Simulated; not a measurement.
# PW (Pnma): electron–phonon coupling and resistivity, part 2 of 3

Aim: how strongly do electrons couple to phonons in PW (Pnma), and what resistivity does that give?

DFT PBEsol, scalar-relativistic, plane waves, PAW; PAW set soft_1.

So far. Step 3 (Relaxing cell and atoms): The largest force is now 8.6e-4 eV/Å and the largest stress component 0.037 GPa. Step 4 (Relaxing tightly for phonons): The largest force is now 5.7e-4 eV/Å and the largest stress component 3.0e-4 GPa, small enough for phonons. The relaxed cell has a, b, c = 5.688, 3.227, 6.223 Å (conventional setting).

## (5) Electron–phonon run: q 2×3×2, k 6×9×4, scattering 8×12×8

Phonons, couplings and the Boltzmann equation in one run.

Contents of input.yaml:

```yaml
crystal:
  lattice:
    - [5.6878416164, 0.0, 0.0]
    - [0.0, 3.2266435202, 0.0]
    - [0.0, 0.0, 6.2228042216]
  atoms:
    - { symbol: P, position: [0.818297603, 0.75, 0.5649239723] }
    - { symbol: P, position: [0.181702397, 0.25, 0.4350760277] }
    - { symbol: P, position: [0.681702397, 0.25, 0.0649239723] }
    - { symbol: P, position: [0.318297603, 0.75, 0.9350760277] }
    - { symbol: W, position: [-0.0132852968, 0.75, 0.1880296913] }
    - { symbol: W, position: [0.0132852968, 0.25, 0.8119703087] }
    - { symbol: W, position: [0.5132852968, 0.25, 0.6880296913] }
    - { symbol: W, position: [0.4867147032, 0.75, 0.3119703087] }
kpoints:
  mp_grid: { grid: [6, 9, 4] }
hamiltonian:
  xc: pbesol
  pseudopotentials: { kind: paw, paw: { folder: soft_1 }, xc_functional: pbe }
scf:
  occupations: { method: methfessel_paxton, width: 0.2 }
output:
  eigenvalues: true
phonons:
  method: dfpt
  qmesh: [2, 3, 2]
  temperatures: { t_max: 1000, t_step: 50 }
  qpath:
    path:
      - [[0.0, 0.0, 0.0], [0.5, 0.0, 0.0], [0.5, 0.5, 0.0], [0.0, 0.5, 0.0], [0.0, 0.0, 0.0], [0.0, 0.0, 0.5], [0.5, 0.0, 0.5], [0.5, 0.5, 0.5], [0.0, 0.5, 0.5], [0.0, 0.0, 0.5]]
      - [[0.5, 0.0, 0.0], [0.5, 0.0, 0.5]]
    npoints: 6
  electrical_resistivity:
    mesh: [8, 12, 8]
    temperatures: [20.0, 50.0, 80.0, 100.0, 150.0, 200.0, 273.0, 300.0, 400.0, 500.0, 600.0, 800.0]
  superconductivity: { mesh: [8, 12, 8] }
```

On the command line:

```
> dft run input.yaml --threads 16 --pin off --max-ram 92160MiB --backend cuda --events-out ev --progress --plain --runs-dir out --max-vram 78GiB
```

Numbers of over 12 decimals in the logs are rounded to 6 here.

The log of the run:

```text
Warning: phonons: the dynamical matrix that this run interpolates holds no multipole term above the dipole-dipole one, and a site of this crystal is no centre of inversion, so its interpolated transverse optical and acoustic branches and sound speeds can stay off near Gamma, and the density of states and the thermodynamics with them. What a run solves at a wave vector of phonons.qpoints, Gamma apart, where the deck admits one, is free of this, and under fd what a larger phonons.supercell samples
[...]
Crystal: 8 atoms, lattice volume = 114.205 Å³
Basis set: ecut = 420 eV, 2241 PW (Γ), exchange–correlation on 80×48×96 points (8 copies of the dense FFT grid, shifted against one another)
Bands: 46, of which v1, the nominal top of the filled ones, is band 38 counted from 1 (37 counted from 0)
Symmetry: 8 space group operations
k-points: 60 of 216
[...]
SCF iter   1: F=—  HF=-43995.199713 eV  |F-HF|=—  |Δ(HF+E_count)|=         —  Δρ=5.06e-2  dr2=2.70e0  ethr=3.10e-3  ⟨swp⟩=5.9  Hψ=11355  notcnv=0
[...]
SCF iter   2: F=—  HF=-43994.547974 eV  |F-HF|=—  |Δ(HF+E_count)|=   6.52e-1  S|Δr|=    0.00e0  Δρ=2.95e-2  dr2=8.54e-1  ethr=3.10e-3  ⟨swp⟩=2.0  Hψ=3631  notcnv=0
[...]
SCF iter   9: F=-43994.249922 eV  HF=-43994.249922 eV  |F-HF|=1.46e-11  |Δ(HF+E_count)|=  1.09e-10  S|Δr|=    0.00e0  Δρ=8.75e-8  dr2=9.38e-12  ethr=1.00e-12  ⟨swp⟩=4.9  Hψ=14420  notcnv=0
SCF 1 converged in 9 iterations: F = -43994.249922 eV  dr2 = 9.38e-12
[...]
SCF iter   1: F=—  HF=-43994.249756 eV  |F-HF|=—  |Δ(HF+E_count)|=         —  Δρ=2.69e-7  dr2=5.22e-11  ethr=3.50e-8  ⟨swp⟩=4.3  Hψ=20084  notcnv=0
eigensolver tolerance schedule: the retry pair's looser diagonalisation over-reported the residual by 510719.37 of it (diagonalisation noise at an unbounded share of the residual, at the tolerance the schedule requests for it); recorded, not acted on — ethr = c·dr2/N_el stays at c = 1.0e-1
[...]
SCF iter   2: F=—  HF=-43994.249922 eV  |F-HF|=—  |Δ(HF+E_count)|=   1.65e-4  S|Δr|=    0.00e0  Δρ=1.16e-7  dr2=1.26e-11  ethr=1.00e-12  ⟨swp⟩=3.4  Hψ=6764  notcnv=0
[...]
SCF 2 converged in 3 iterations: F = -43994.249922 eV  dr2 = 6.83e-12
[...]
SCF 3 converged in 9 iterations: F = -43994.249922 eV  dr2 = 9.51e-12
[...]
SCF converged after 9 iterations
[...]
Hall coefficient in a weak field at 50 K (a third of the trace): -1.135e-10 m³/C (how far it moves between the two finest meshes is not known); by each state's relaxation time: -1.111e-10 m³/C; by a constant relaxation time: -1.441e-10 m³/C
  mean free path at 80 K (of a tensor a third of its trace): 39.7 nm by what each carries, 34.5 by the Fermi surface alone
[...]
the resistivity times a path that all electrons share, by the Fermi surface of the deck's mesh alone (a third of the trace): 1.866e-15 Ω·m²
  not converged in the mesh (λ; λ_tr; the resistivity at 20 K by 32.80 %; the resistivity at 50 K by 42.07 %; the resistivity at 80 K by 44.23 %; the resistivity at 100 K by 44.64 %; the resistivity at 150 K by 44.37 %; the resistivity at 200 K by 43.20 %; the resistivity at 273 K by 40.95 %; the resistivity at 300 K by 40.10 %; the resistivity at 400 K by 37.31 %; the resistivity at 500 K by 35.13 %; the resistivity [...]
  vibrations of 12 cells: unjudged by the run; compare a larger repeat
  the changes of the potential over all sites missed a rigid shift's by 0.00 % (the site terms' by 0.03 %)
  at the force constants' own smearing the fine mesh and the k-points of their solves give squared frequencies that differ by 4.0 % of the larger at the most, at (0, 0, 0)
--- Superconductivity: potentials and phonons of a 2×3×2 supercell ---
           mesh         λ    ħω_log (meV)  μ* declared at (meV)
         8×12×8    0.4108          19.575               25.189
          4×6×4    0.4735          19.763               25.386
  λ by the species' shares of the modes' patterns: P 0.1040, W 0.3068
  with the Fermi level up to 53.0 meV (the hardest mode) off, states and modes as they are: density of states 1.5059 to 1.5924 /eV of one spin and cell, λ 0.4099 to 0.4370
  transition temperature on the deck's mesh (K), isotropic and anisotropic, restricted to the Fermi surface (FSR) and over the full bandwidth (FBW), and the last with the density of states resolved in a narrower window:
        μ*   McMillan   Allen–Dynes      iso. FSR      iso. FBW    aniso. FSR    aniso. FBW  narrow window
      0.08      1.677         1.708         1.529         1.532         1.624         1.627          1.628
      0.10      1.106         1.125         0.982         0.985         1.063         1.066          1.066
      0.12      0.674         0.684         0.587         0.590         0.652         0.655          0.654
      0.13      0.506         0.514         0.439         0.442         0.496         0.500          0.498
      0.14      0.369         0.374         0.320         0.323         0.369         0.373          0.371
      0.16      0.175         0.177         0.155         0.158         0.188         0.192          0.191
      0.20      0.020         0.020    none_found    none_found    none_found    none_found     none_found
  none_found: no transition down to 0.1 K
  isotope coefficients −∂ln Tc/∂ln M under μ* = 0.13, the force constants as they are, of the isotropic transitions restricted to the Fermi surface and over the full bandwidth: P -0.059 and -0.059, W 0.303 and 0.303
  gaps at the Fermi level over the full bandwidth under μ* = 0.1, 0.267 K: 0.099 to 0.215 meV
[...]
not converged in the mesh (λ, the transition temperature): between neighbouring meshes, the two finest first, λ moves by 15.26 % and the anisotropic transition temperature over the full bandwidth at μ* = 0.13 by 134.62 %; converged means that the two finest part by at most 2.00 % and 5.00 %
  vibrations of 12 cells: unjudged by the run; compare a larger repeat
[...]
```

Wall time 2 min (1 × NVIDIA GB200 with 16 threads of Arm Neoverse V2, shared host); peak memory 6.7 GiB.

Reading the cycles: dr2 is the Hartree energy of the density residual (eV), the measure of convergence; HF is the Harris–Foulkes estimate of the energy, which meets the free energy F at convergence.

Numbers from this step:

- zero point energy: 0.3724 eV/cell
- share of imaginary modes in the plain interpolation between solved wavevectors: 0
- highest frequency, solved or plainly interpolated: 427.9 cm⁻¹
- Debye temperature (second moment): 515 K
- resistivity at 300 K: 40.54 μΩ cm, mean of the axes
- coupling constant λ: 0.4108
- density of states at the Fermi level: 1.506 states/eV a spin and cell
- log mean phonon energy ħω_log: 19.58 meV
- transport coupling constant λ_tr: 0.4084, 0.4273, 0.4234 (xx, yy, zz)
- Drude plasma energy: 4.269, 3.559, 2.839 eV (xx, yy, zz)
- resistivity times mean free path: 12.55, 17.5, 25.93 × 10⁻¹⁶ Ω m² (xx, yy, zz)
- second-moment phonon energy ħω₂: 25.19 meV

The Eliashberg function α²F has structure finer than the step of the table below, so its rows give means over 2 meV, whole bins alone (the curve runs from 0.207 to 52.7 meV). Peaks (meV: height): α²F 12.6: 0.25, 18.4: 0.388, 19.2: 0.435, 38.7: 0.274, 40.7: 0.201, 49.4: 0.240; α²F tr 12.6: 0.284, 18.4: 0.403, 19.2: 0.445, 38.3: 0.258, 40.7: 0.194, 49.4: 0.253.

Eliashberg function α²F against phonon energy; means over each step:

```csv
phonon energy (meV),α²F,α²F tr
2,9.6e-5,3.4e-5
4,0.00149,8.1e-4
6,0.00513,0.00386
8,0.0132,0.0121
10,0.0350,0.0351
12,0.137,0.153
14,0.190,0.208
16,0.169,0.182
18,0.294,0.304
20,0.292,0.292
22,0.154,0.152
24,0.0199,0.0171
26,0,0
28,0,0
30,0,0
32,0,0
34,0,0
36,0.00532,0.00662
38,0.192,0.200
40,0.175,0.153
42,0.0787,0.0742
44,0.0747,0.0713
46,0.0785,0.0743
48,0.133,0.121
50,0.179,0.178
```

By its own test the run is not converged in the mesh. λ = 0.411 and 40.5 μΩ cm at 300 K. The run's own test puts 40 % between its two finest meshes on the component of the resistivity at 300 K that moves most, so it is not converged. By the run's own test λ moves by 15 % between its two finest scattering meshes.

(Part 2 of 3 ends here.)

[Logs are printed without paths, hosts, clocks, repeated set-up lines and the standing remarks that a program may print on its own settings, such as how far it seeks lower states.]

[Hosts, paths, dates, database ids (printed as entryN), source tags and the programs' standing remarks are cut or masked in the printed files.]
